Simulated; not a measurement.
# Simulated STM of Fe(110)-(2x1) missing row, part 3 of 4

What would an STM show on Fe(110)-(2x1) missing row at several biases?

Plane-wave DFT, r2SCAN, built-in PAW (the session's first sound run).

So far, work function, upper face (eV): step 2 (relaxing the slab) 3.76.

**3. Band densities for the images (continued)**

Level of this step: plane-wave DFT, r2SCAN, built-in PAW; Tersoff-Hamann images.

Band density in the ca plane at fractional y = 0.000, with atoms of Fe within 0.2 Å of it.

Values in units of 1e-1 Å⁻³, 7 rows by 16 columns, each cell a mean:
```
0.0 0.0 0.0 0.1 0.6 3.2 0.3 0.2 0.4 2.1 0.2 0.1 0.0 0.0 0.0 0.0
0.0 0.0 0.0 0.1 0.4 0.5 0.2 0.2 0.2 0.5 0.2 0.0 0.0 0.0 0.0 0.0
0.0 0.0 0.0 0.1 0.5 2.0 0.2 0.2 0.3 1.4 0.2 0.1 0.0 0.0 0.0 0.0
0.0 0.0 0.0 0.1 0.8 6.0 0.3 0.1 0.5 4.4 0.4 0.2 0.1 0.0 0.0 0.0
0.0 0.0 0.0 0.1 0.4 1.0 0.2 0.2 0.2 0.7 0.2 0.2 0.1 0.0 0.0 0.0
0.0 0.0 0.0 0.1 0.4 0.7 0.2 0.3 0.2 0.4 0.2 0.3 0.1 0.0 0.0 0.0
0.0 0.0 0.0 0.1 0.7 5.1 0.3 0.1 0.5 3.8 0.4 0.2 0.1 0.0 0.0 0.0
```
Columns run along c (16.0 Å, from fractional 0.15 to 0.84 of the cell), rows up along a (5.0 Å). Atoms in or near the plane, at fractional coordinates: Fe at (0.37, 0.00), Fe at (0.37, 0.50), Fe at (0.54, 0.99), Fe at (0.54, 0.51).

By hand: a state at energy E under a flat barrier decays with κ = 0.512 √(barrier in eV) Å⁻¹. For the window at +0.2 V the mean barrier is 3.75 − (+0.10) = 3.65 eV, so κ = 0.98 Å⁻¹ for states at the zone centre; the fit gives 1.04 Å⁻¹. It is larger, as for states with momentum along the surface, which decay faster.

Over the biases and setpoints the corrugation runs from 0.18 to 0.72 Å.

**4. Another functional: hamiltonian.xc = "lda"**

This step: plane-wave DFT, LDA, built-in PAW; Tersoff-Hamann images, but for the change named below.

The geometry is kept and the functional is LDA; other changes against the main runs: but for the change named below files and cutoff 500 → 420.

input.yaml

```yaml
crystal:
  lattice:
    - [4.9709858177, 0.0, 0.0]
    - [0.8284976363, 2.3433451873, 0.0]
    - [0.0, 0.0, 23.088189386]
  atoms:
    - { symbol: Fe, position: [0.0, 0.0, 0.3681535983], spin: 2.5 }
    - { symbol: Fe, position: [0.5, 0.0, 0.3681535983], spin: 2.5 }
    - { symbol: Fe, position: [0.25, 0.5, 0.4560511994], spin: 2.5 }
    - { symbol: Fe, position: [0.75, 0.5, 0.4560511994], spin: 2.5 }
    - { symbol: Fe, position: [-0.0091078678, 0.0475719209, 0.5447327241], spin: 2.5 }
    - { symbol: Fe, position: [0.5091078678, -0.0475719209, 0.5447327241], spin: 2.5 }
    - { symbol: Fe, position: [0.25, 0.5, 0.6227881719], spin: 2.5 }
magnetization:
  spin_polarized: true
kpoints:
  mp_grid: { grid: [14, 26, 1] }
hamiltonian:
  xc: lda
scf:
  occupations: { method: fermi_dirac, width: 0.05 }
  convergence: { dr2_threshold: 1.0e-09 }
  n_extra_bands: 17
efield:
  axis: 3
  dipole_correction: true
  ramp_position: 0.97
  ramp_width: 0.06
output:
  band_densities: [{ e_range: [-0.7, 0] }, { e_range: [0, 0.7] }]
  write_potential: true
  write_density: true
  volumetric_format: npy
```

On the command line:

```
$ dft run input.yaml --threads 8 --pin off --max-ram 12288MiB --backend cpu --events-out ev --progress --plain --runs-dir out
```

Numbers of over 12 decimals in the logs are rounded to 6 here.

Output:

```text
[...]
Crystal: 7 atoms, lattice volume = 268.948 Å³
Basis set: ecut = 420 eV, 5247 PW (Γ)
Bands: 73, of which v1, the nominal top of the filled ones, is band 56 counted from 1 (55 counted from 0)
Symmetry: 2 space group operations
k-points: 184 of 364
[...]
Starting moments: Σ|m| = 17.5 μB on 7 of 7 sites
[...]
SCF iter   1: F=—  HF=-30933.011451 eV  |F-HF|=—  |Δ(HF+E_count)|=         —  Δρ=4.48e-2 (↑2.55e-2 ↓4.48e-2)  dr2=1.80e1  dr2_m=1.80e0  M=17.111 μB ∫|m|=17.231 μB  β_m=1.00  ethr=3.10e-3  p=0.000 e·Å  D=9.34e-6 V/Å  ΔV_dip=-0.00 eV  dr2_dipole=4.47e-1  V_vac-E_F(+/−)=7.64/7.64 eV  ⟨swp⟩=10.4  Hψ=138222  notcnv=0  defer=86
[...]
SCF iter   2: F=—  HF=-30929.858361 eV  |F-HF|=—  |Δ(HF+E_count)|=    3.15e0  Δρ=1.89e-2 (↑1.89e-2 ↓1.16e-2)  dr2=2.30e0  dr2_m=4.34e-1  M=17.851 μB ∫|m|=18.143 μB  β_m=0.33  ethr=3.10e-3  p=0.078 e·Å  D=5.27e-2 V/Å  ΔV_dip=-1.22 eV  dr2_dipole=3.47e-2  V_vac-E_F(+/−)=5.39/6.61 eV  ⟨swp⟩=3.4  Hψ=56171  notcnv=0  defer=1000
density mixer auto → msr1: a metal under ldos (density of states about μ 2.87 of a free-electron gas's, 46 screened modes)
SCF iter   3: F=—  HF=-30931.669739 eV  |F-HF|=—  |Δ(HF+E_count)|=    1.81e0  Δρ=1.14e-2 (↑1.14e-2 ↓8.59e-3)  dr2=2.18e-1  dr2_m=2.15e-1  M=17.645 μB ∫|m|=17.972 μB  β_m=0.46  ethr=2.05e-3  p=0.090 e·Å  D=6.06e-2 V/Å  ΔV_dip=-1.40 eV  dr2_dipole=9.52e-6  V_vac-E_F(+/−)=4.57/5.97 eV  ⟨swp⟩=2.5  Hψ=38561  notcnv=0  defer=992
[...]
SCF iter  18: F=-30933.689150 eV  HF=-30933.689150 eV  |F-HF|=4.00e-11  |Δ(HF+E_count)|=   1.20e-7  Δρ=6.23e-8 (↑5.80e-8 ↓6.23e-8)  dr2=4.89e-11  dr2_m=1.21e-12  M=17.989 μB ∫|m|=18.381 μB  ethr=1.00e-12  p=0.060 e·Å  D=4.02e-2 V/Å  ΔV_dip=-0.93 eV  dr2_dipole=1.92e-12  V_vac-E_F(+/−)=4.15/5.07 eV  ⟨swp⟩=3.0  Hψ=70165  notcnv=0
SCF 1 converged in 18 iterations: F = -30933.689150 eV  dr2 = 4.89e-11
[...]
SCF converged after 18 iterations
Magnetization: 17.9892 μB (64.9946 up, 47.0054 down)
Absolute magnetization: 18.3816 μB (∫|ρ↑−ρ↓|, with the PAW one-centre terms)
[...]
Per-site moments (μB) at R_I (Å): [(2.586088, 1.025266), (2.586088, 1.025266), (2.459603, 1.025266), (2.374323, 1.009823), (2.396945, 0.975317), (2.396945, 0.975317), (2.752815, 0.975317)]
Free energy (F): -30933.689150 eV
[...]
Internal energy: -30933.627514 eV  (E = F + TS)
E sigma→0 (E₀):  -30933.658332 eV
Entropy (-TS):   -0.061635 eV (-8.805 meV/atom)
Fermi energy:    2.250233 eV
Dipole field:    D = 0.040168 V/Å  (p = 0.059701 e·Å, saw-weighted, corrected)
Work function:   Φ+ = 4.1463 eV   Φ− = 5.0736 eV
[...]
--- Band table (eV; the first three rows and the last of 368) ---
  k-point 0 ↑: bands = [... 52 lower, 1.1437, 1.1444, 1.1895, 1.2197, 1.2688, 1.3063, 1.3161, 1.3683, ... 13 higher]
  k-point 1 ↑: bands = [... 52 lower, 1.0983, 1.1201, 1.1656, 1.2058, 1.2459, 1.2649, 1.3033, 1.3539, ... 13 higher]
  k-point 2 ↑: bands = [... 52 lower, 0.9830, 1.0606, 1.1092, 1.1743, 1.1846, 1.2408, 1.2772, 1.3608, ... 13 higher]
  k-point 183 ↓: bands = [... 52 lower, 3.2783, 3.4386, 3.5424, 3.6216, 3.7406, 3.9365, 4.1525, 4.2211, ... 13 higher]
--- Band densities, each state counted as filled ---
  window                                       electrons  max residual (eV)  cut levels
  e_range: [-0.7, 0]                 4.379121 + 4.719780             3.7e-6           0
  e_range: [0, 0.7]                  1.024725 + 3.368132             4.8e-4           0
```

Wall time 4.6 min (8 threads of Arm Neoverse V2, shared host); peak memory 6.5 GiB; 34 min of CPU time.

Numbers from this step:

| Item | Value |
| --- | --- |
| energy at zero smearing | -30933.6583 eV |
| total moment | 17.99 μB |
| site moments | 2.586, 2.586, 2.460, 2.374, 2.397, 2.397, 2.753 μB |
| work function, upper face | 4.146 eV |
| work function, lower face | 5.074 eV |
| dipole along the normal | 0.05970 e·Å |
| decay constant at -0.7 V | 1.144 Å⁻¹ |
| decay constant at +0.7 V | 1.045 Å⁻¹ |
| step between the vacuum levels | -0.9274 eV |

Tip height over the top atom over a1 and a2. Constant current at the density 1.755e-04 e/Å^3, sample bias -0.7 V.

Ten even steps from '0' (2.66 Å) to '9' (3.18 Å):
```
678999987643100134
678999987642100134
678999987642100134
678999987642100134
679999987642100134
679999987642100134
678999987642100124
678999987642100124
678999987642100124
678999987642100124
678999987642100124
678999997643100124
678999997643100124
678999987643100124
678999987643100124
678999987643100124
678999987643100134
678999987643100134
```
Columns: a1 from 0 to 0.944; rows upwards: a2 from 0 to 0.944.

Tip height over the top atom over a1 and a2. Constant current at the density 1.970e-04 e/Å^3, sample bias -0.7 V, tip polarisation 0.4 along the up spin.

Ten even steps from '0' (2.61 Å) to '9' (3.19 Å):
```
678999987643100134
678999987643100135
678999987642100135
678999987642100135
678999987642100135
678999987642100134
678999987642100134
678999987642100124
678999987642100124
678999987642100124
678999987643100124
678999987643100124
678999987653100124
678999987653100124
678999987653100124
678999987653100134
678999987643100134
678999987643100134
```
Columns: a1 from 0 to 0.944; rows upwards: a2 from 0 to 0.944.

Tip height over the top atom over a1 and a2. Constant current at the density 4.424e-04 e/Å^3, sample bias +0.7 V.

Ten even steps from '_' (2.57 Å) to '@' (3.21 Å):
```
**##%%@@@@@@@@%%##**==::..____..::==
**##%%@@@@@@@@%%##**==--..____..::==
**##%%@@@@@@@@%%##**==--..____..::==
**##%%@@@@@@@@%%##**==--..____..::==
**##%%@@@@@@@@%%##**==--..____..::==
**##%%@@@@@@@@%%##**==--..____..::==
**##%%@@@@@@@@%%##**==::..____..::==
**##%%@@@@@@@@%%##**==::..____..::==
**##%%@@@@@@@@%%##**==::..____..::==
**##%%@@@@@@@@%%##**==::..____..::==
**##%%@@@@@@@@%%##**==::..____..::==
**##%%@@@@@@@@%%##**==::..____..--==
**##%%@@@@@@@@%%##**==::..____..--==
**##%%@@@@@@@@%%##**==::..____..--==
**##%%@@@@@@@@%%##**==::..____..--==
**##%%@@@@@@@@%%##**==::..____..--==
**##%%@@@@@@@@%%##**==::..____..::==
**##%%@@@@@@@@%%##**==::..____..::==
```
Columns: a1 from 0 to 0.944; rows upwards: a2 from 0 to 0.944.

Tip height over the top atom over a1 and a2. Constant current at the density 4.388e-04 e/Å^3, sample bias +0.7 V, tip polarisation 0.4 along the up spin.

Ten even steps from '0' (2.56 Å) to '9' (3.21 Å):
```
678999987642100124
678999987642100124
678999987642100124
678999987642100124
678999987642100124
678999987642100124
678999987642100124
678999987642100124
678999987642100124
678999987642100124
678999987642100124
678999987642100124
678999987642100124
678999987642100124
678999987642100124
678999987642100124
678999987642100124
678999987642100124
```
Columns: a1 from 0 to 0.944; rows upwards: a2 from 0 to 0.944.

Site moment by atom:

| atom | site moment (μB) |
| --- | --- |
| Fe1 | 2.59 |
| Fe2 | 2.59 |
| Fe3 | 2.46 |
| Fe4 | 2.37 |
| Fe5 | 2.40 |
| Fe6 | 2.40 |
| Fe7 | 2.75 |

The work function comes to 4.15 eV, +0.40 eV from the first level.

**5. Another functional: hamiltonian.xc = "rpbe"**

This step: plane-wave DFT, RPBE, built-in PAW; Tersoff-Hamann images, but for the change named below.

The geometry is kept and the functional is RPBE; other changes against the main runs: but for the change named below files and cutoff 500 → 420.

Changes to input.yaml since step 4:

```diff
@@ -18,3 +18,3 @@
 hamiltonian:
-  xc: lda
+  xc: rpbe
 scf:
```

Output:

```text
[...]
Crystal: 7 atoms, lattice volume = 268.948 Å³
Basis set: ecut = 420 eV, 5247 PW (Γ)
Bands: 73, of which v1, the nominal top of the filled ones, is band 56 counted from 1 (55 counted from 0)
Symmetry: 2 space group operations
k-points: 184 of 364
[...]
Starting moments: Σ|m| = 17.5 μB on 7 of 7 sites
[...]
SCF iter   1: F=—  HF=-31391.400564 eV  |F-HF|=—  |Δ(HF+E_count)|=         —  Δρ=4.88e-2 (↑2.55e-2 ↓4.88e-2)  dr2=1.73e1  dr2_m=2.87e0  M=18.408 μB ∫|m|=18.610 μB  β_m=1.00  ethr=3.10e-3  p=0.000 e·Å  D=9.34e-6 V/Å  ΔV_dip=-0.00 eV  dr2_dipole=2.72e-1  V_vac-E_F(+/−)=7.26/7.26 eV  ⟨swp⟩=10.1  Hψ=135538  notcnv=0  defer=101
[...]
SCF iter  18: F=-31393.236547 eV  HF=-31393.236547 eV  |F-HF|=1.96e-10  |Δ(HF+E_count)|=  2.58e-10  Δρ=7.53e-8 (↑4.80e-8 ↓7.53e-8)  dr2=3.03e-11  dr2_m=4.72e-12  M=18.535 μB ∫|m|=19.429 μB  ethr=1.00e-12  p=0.057 e·Å  D=3.86e-2 V/Å  ΔV_dip=-0.89 eV  dr2_dipole=4.07e-12  V_vac-E_F(+/−)=3.67/4.56 eV  ⟨swp⟩=9.8  Hψ=101658  notcnv=0
SCF 1 converged in 18 iterations: F = -31393.236547 eV  dr2 = 3.03e-11
[...]
SCF converged after 18 iterations
Magnetization: 18.5351 μB (65.2676 up, 46.7324 down)
Absolute magnetization: 19.4298 μB (∫|ρ↑−ρ↓|, with the PAW one-centre terms)
[...]
Per-site moments (μB) at R_I (Å): [(2.708564, 1.025266), (2.708564, 1.025266), (2.565623, 1.025266), (2.490411, 1.009823), (2.537043, 0.975317), (2.537043, 0.975317), (2.826615, 0.975317)]
Free energy (F): -31393.236547 eV
[...]
Internal energy: -31393.187390 eV  (E = F + TS)
E sigma→0 (E₀):  -31393.211968 eV
Entropy (-TS):   -0.049157 eV (-7.022 meV/atom)
Fermi energy:    2.762838 eV
Dipole field:    D = 0.038614 V/Å  (p = 0.057393 e·Å, saw-weighted, corrected)
Work function:   Φ+ = 3.6702 eV   Φ− = 4.5617 eV
[...]
--- Band table (eV; the first three rows and the last of 368) ---
  k-point 0 ↑: bands = [... 52 lower, 1.4799, 1.4979, 1.5346, 1.5591, 1.5607, 1.6137, 1.6667, 1.6964, ... 13 higher]
  k-point 1 ↑: bands = [... 52 lower, 1.4382, 1.4591, 1.4967, 1.5401, 1.5839, 1.5938, 1.6238, 1.6923, ... 13 higher]
  k-point 2 ↑: bands = [... 52 lower, 1.3255, 1.4035, 1.4396, 1.5210, 1.5309, 1.5769, 1.5981, 1.6927, ... 13 higher]
  k-point 183 ↓: bands = [... 52 lower, 3.9574, 4.1933, 4.2490, 4.3704, 4.4780, 4.7224, 4.8661, 4.9486, ... 13 higher]
--- Band densities, each state counted as filled ---
  window                                       electrons  max residual (eV)  cut levels
  e_range: [-0.7, 0]                 3.571429 + 4.934066             3.5e-6           0
  e_range: [0, 0.7]                  0.925824 + 2.640110             4.6e-4           0
```

It took 4 min on 8 threads; peak memory 6.4 GiB.

Numbers from this step:

| Quantity | Value |
| --- | --- |
| energy at zero smearing | -31393.2120 eV |
| total moment | 18.54 μB |
| site moments | 2.709, 2.709, 2.566, 2.490, 2.537, 2.537, 2.827 μB |
| work function, upper face | 3.670 eV |
| work function, lower face | 4.562 eV |
| dipole along the normal | 0.05739 e·Å |
| decay constant at -0.7 V | 1.046 Å⁻¹ |
| decay constant at +0.7 V | 0.9562 Å⁻¹ |
| step between the vacuum levels | -0.8915 eV |

Tip height over the top atom over a1 and a2. Constant current at the density 2.079e-04 e/Å^3, sample bias -0.7 V.

Values in Å, 12 rows by 16 columns, each cell a mean:
```
3.01 3.08 3.13 3.16 3.17 3.16 3.13 3.07 2.98 2.89 2.78 2.70 2.66 2.71 2.80 2.91
3.01 3.09 3.14 3.17 3.17 3.16 3.12 3.07 2.98 2.88 2.78 2.69 2.66 2.71 2.80 2.91
3.01 3.09 3.14 3.17 3.18 3.16 3.12 3.07 2.98 2.88 2.77 2.69 2.65 2.70 2.80 2.91
3.01 3.09 3.14 3.17 3.18 3.16 3.13 3.07 2.98 2.87 2.77 2.68 2.65 2.70 2.79 2.90
3.01 3.09 3.14 3.17 3.18 3.17 3.13 3.07 2.98 2.88 2.77 2.68 2.64 2.69 2.79 2.90
3.00 3.08 3.14 3.17 3.18 3.17 3.13 3.08 2.98 2.88 2.77 2.68 2.64 2.69 2.78 2.89
3.00 3.08 3.14 3.17 3.18 3.17 3.14 3.08 2.99 2.88 2.77 2.68 2.64 2.68 2.78 2.89
2.99 3.07 3.13 3.17 3.18 3.17 3.14 3.08 2.99 2.89 2.78 2.69 2.65 2.69 2.78 2.89
2.99 3.07 3.13 3.16 3.18 3.17 3.14 3.08 3.00 2.90 2.79 2.69 2.65 2.69 2.78 2.89
3.00 3.07 3.13 3.16 3.18 3.17 3.14 3.08 3.00 2.90 2.79 2.70 2.66 2.70 2.78 2.89
3.00 3.07 3.13 3.16 3.17 3.16 3.13 3.08 2.99 2.90 2.79 2.70 2.66 2.70 2.79 2.90
3.00 3.08 3.13 3.16 3.17 3.16 3.13 3.07 2.99 2.89 2.79 2.70 2.66 2.71 2.80 2.90
```
Columns: a1 from 0 to 0.944; rows upwards: a2 from 0 to 0.944.

Tip height over the top atom over a1 and a2. Constant current at the density 2.444e-04 e/Å^3, sample bias -0.7 V, tip polarisation 0.4 along the up spin.

Ten even steps from '0' (2.56 Å) to '9' (3.21 Å):
```
678999987653100135
688999987643100135
688999987643100135
689999987643100135
689999987643100135
689999987643100135
689999987643100135
689999987643100135
678999987643100134
678999998653100134
678999998653100134
678999998653100134
678999998653100134
678999998653100134
678999988653100134
678999988653100134
678999987653100135
678999987653100135
```
Columns: a1 from 0 to 0.944; rows upwards: a2 from 0 to 0.944.

Tip height over the top atom over a1 and a2. Constant current at the density 4.289e-04 e/Å^3, sample bias +0.7 V.

Ten even steps from '0' (2.48 Å) to '9' (3.23 Å):
```
689999998653100135
689999998653100135
688999998653100135
678999998653100135
678999998653100135
678999988653100135
678999988653100135
678999987653100135
678999987653100135
678999987653100135
688999987653100135
688999987653100135
689999987653100135
689999987653100135
689999988653100135
689999998653100135
689999998653100135
689999998653100135
```
Columns: a1 from 0 to 0.944; rows upwards: a2 from 0 to 0.944.

Tip height over the top atom over a1 and a2. Constant current at the density 4.821e-04 e/Å^3, sample bias +0.7 V, tip polarisation 0.4 along the up spin.

Ten even steps from '0' (2.45 Å) to '9' (3.23 Å):
```
689999998653100135
689999998653100135
689999998653100135
689999998653100135
689999998653100135
689999998653100135
689999998653100135
689999998653100135
689999998653100135
689999998653100135
689999998653100135
689999998653100135
689999998653100135
689999998653100135
689999998653100135
689999998653100135
689999998653100135
689999998653100135
```
Columns: a1 from 0 to 0.944; rows upwards: a2 from 0 to 0.944.

Site moment by atom:

| atom | site moment (μB) |
| --- | --- |
| Fe1 | 2.71 |
| Fe2 | 2.71 |
| Fe3 | 2.57 |
| Fe4 | 2.49 |
| Fe5 | 2.54 |
| Fe6 | 2.54 |
| Fe7 | 2.83 |

The work function comes to 3.67 eV, -0.08 eV from the first level.

**6. Varying the input**

This step: plane-wave DFT, r2SCAN, built-in PAW; Tersoff-Hamann images.

A run with a changed input: it repeats the earlier run that gave the images with kpoints.mp_grid.grid from [14, 26, 1] to [3, 6, 1]; its output block differs too.

Changes to input.yaml since step 5:

```diff
@@ -16,5 +16,5 @@
 kpoints:
-  mp_grid: { grid: [14, 26, 1] }
+  mp_grid: { grid: [3, 6, 1] }
 hamiltonian:
-  xc: rpbe
+  xc: r2scan
 scf:
```

Output:

```text
[...]
Crystal: 7 atoms, lattice volume = 268.948 Å³
Basis set: ecut = 500 eV, 6869 PW (Γ), exchange–correlation on 160×80×720 points (64 copies of the dense FFT grid, shifted against one another)
Bands: 73, of which v1, the nominal top of the filled ones, is band 56 counted from 1 (55 counted from 0)
Symmetry: 2 space group operations
k-points: 10 of 18
[...]
Starting moments: Σ|m| = 17.5 μB on 7 of 7 sites
[...]
SCF iter   1: F=—  HF=-31393.113555 eV  |F-HF|=—  |Δ(HF+E_count)|=         —  Δρ=5.02e-2 (↑2.23e-2 ↓5.02e-2)  dr2=1.57e1  dr2_τ=6.40e-2  dr2_m=2.84e0  M=18.643 μB ∫|m|=18.954 μB  β_m=1.00  ethr=3.10e-3  p=-0.000 e·Å  D=-8.18e-8 V/Å  ΔV_dip=0.00 eV  dr2_dipole=3.52e-1  V_vac-E_F(+/−)=7.61/7.61 eV  ⟨swp⟩=10.8  Hψ=7667  notcnv=0  defer=2
[...]
SCF iter  27: F=-31397.181569 eV  HF=-31397.181569 eV  |F-HF|=7.42e-10  |Δ(HF+E_count)|=  8.37e-11  Δρ=1.67e-7 (↑4.11e-8 ↓1.67e-7)  dr2=7.24e-10  dr2_τ=7.13e-13  dr2_m=1.36e-11  M=19.541 μB ∫|m|=21.566 μB  ethr=1.00e-12  p=0.078 e·Å  D=5.24e-2 V/Å  ΔV_dip=-1.21 eV  dr2_dipole=2.28e-10  V_vac-E_F(+/−)=3.61/4.82 eV  ⟨swp⟩=3.3  Hψ=3611  notcnv=0
SCF 1 converged in 27 iterations: F = -31397.181569 eV  dr2 = 7.24e-10
[...]
SCF converged after 27 iterations
[...]
Magnetization: 19.5410 μB (65.7705 up, 46.2295 down)
Absolute magnetization: 21.5710 μB (∫|ρ↑−ρ↓|, with the PAW one-centre terms)
[...]
Per-site moments (μB) at R_I (Å): [(2.942033, 1.025266), (2.942033, 1.025266), (2.834776, 1.025266), (2.755790, 1.009823), (2.820320, 0.975317), (2.820320, 0.975317), (2.958998, 0.975317)]
Free energy (F): -31397.181569 eV
[...]
Internal energy: -31397.129631 eV  (E = F + TS)
E sigma→0 (E₀):  -31397.155600 eV
Entropy (-TS):   -0.051938 eV (-7.420 meV/atom)
Fermi energy:    2.668412 eV
Dipole field:    D = 0.052461 V/Å  (p = 0.077973 e·Å, saw-weighted, corrected)
Work function:   Φ+ = 3.6095 eV   Φ− = 4.8207 eV
[...]
--- Band table (eV; the first three rows and the last of 20) ---
  k-point 0 ↑: bands = [... 52 lower, 0.6119, 0.6219, 0.6500, 0.7047, 0.7184, 0.7393, 0.8070, 0.8488, ... 13 higher]
  k-point 1 ↑: bands = [... 52 lower, 0.3112, 0.4157, 0.5311, 0.6086, 0.6472, 0.6826, 0.7589, 0.7708, ... 13 higher]
  k-point 2 ↑: bands = [... 52 lower, 0.6951, 0.7078, 0.7777, 0.8409, 0.9026, 0.9831, 1.0598, 1.1375, ... 13 higher]
  k-point 9 ↓: bands = [... 52 lower, 4.0856, 4.2111, 4.3553, 4.4961, 4.6385, 4.7684, 4.8573, 5.0467, ... 13 higher]
--- Band densities, each state counted as filled ---
  window                                       electrons  max residual (eV)  cut levels
  e_range: [-0.7, 0]                 0.500000 + 5.222222             4.1e-6           0
  e_range: [0, 0.7]                  0.500000 + 2.111111             3.4e-4           0
```

It took 45 s on 8 threads; peak memory 1.9 GiB.

| quantity | this run | earlier run | difference |
| --- | --- | --- | --- |
| work function, upper face (eV) | 3.609 | 3.749 | -0.14 |
| work function, lower face (eV) | 4.821 | 4.896 | -0.075 |
| dipole along the normal (e·Å) | 0.07797 | 0.07383 | 0.0041 |
| total moment (μB) | 19.54 | 19.71 | -0.17 |
| decay constant at -0.7 V (Å⁻¹) | 1.074 | 1.090 | -0.016 |
| corrugation at -0.7 V, setpoint from 3 Å (Å) | 0.2114 | 0.4749 | -0.26 |
| corrugation at -0.7 V, setpoint from 3 Å, polarised tip (Å) | 0.3269 | 0.5871 | -0.26 |
| decay constant at +0.7 V (Å⁻¹) | 0.9851 | 1.031 | -0.046 |
| corrugation at +0.7 V, setpoint from 3 Å (Å) | 0.9339 | 0.7159 | 0.22 |

What moves beyond 0.01 in its unit (for the dipole 0.5 % and 5e-5 e·Å, for corrugations under 0.1 Å a tenth of their size): corrugation at -0.7 V, setpoint from 3 Å (-0.263 Å), corrugation at -0.7 V, setpoint from 3 Å, polarised tip (-0.26 Å), corrugation at +0.7 V, setpoint from 3 Å (+0.218 Å), work function, upper face (-0.14 eV) and dipole along the normal (+0.00415 e·Å), among others.

The change shows in the results, which are not taken further.

[end of part 3 of 4]

[Logs are printed without paths, hosts, clocks, repeated set-up lines and the standing remarks that a program may print on its own settings, such as how far it seeks lower states.]

[Hosts, paths, dates, database ids (printed as entryN), source tags and the programs' standing remarks are cut or masked in the printed files.]
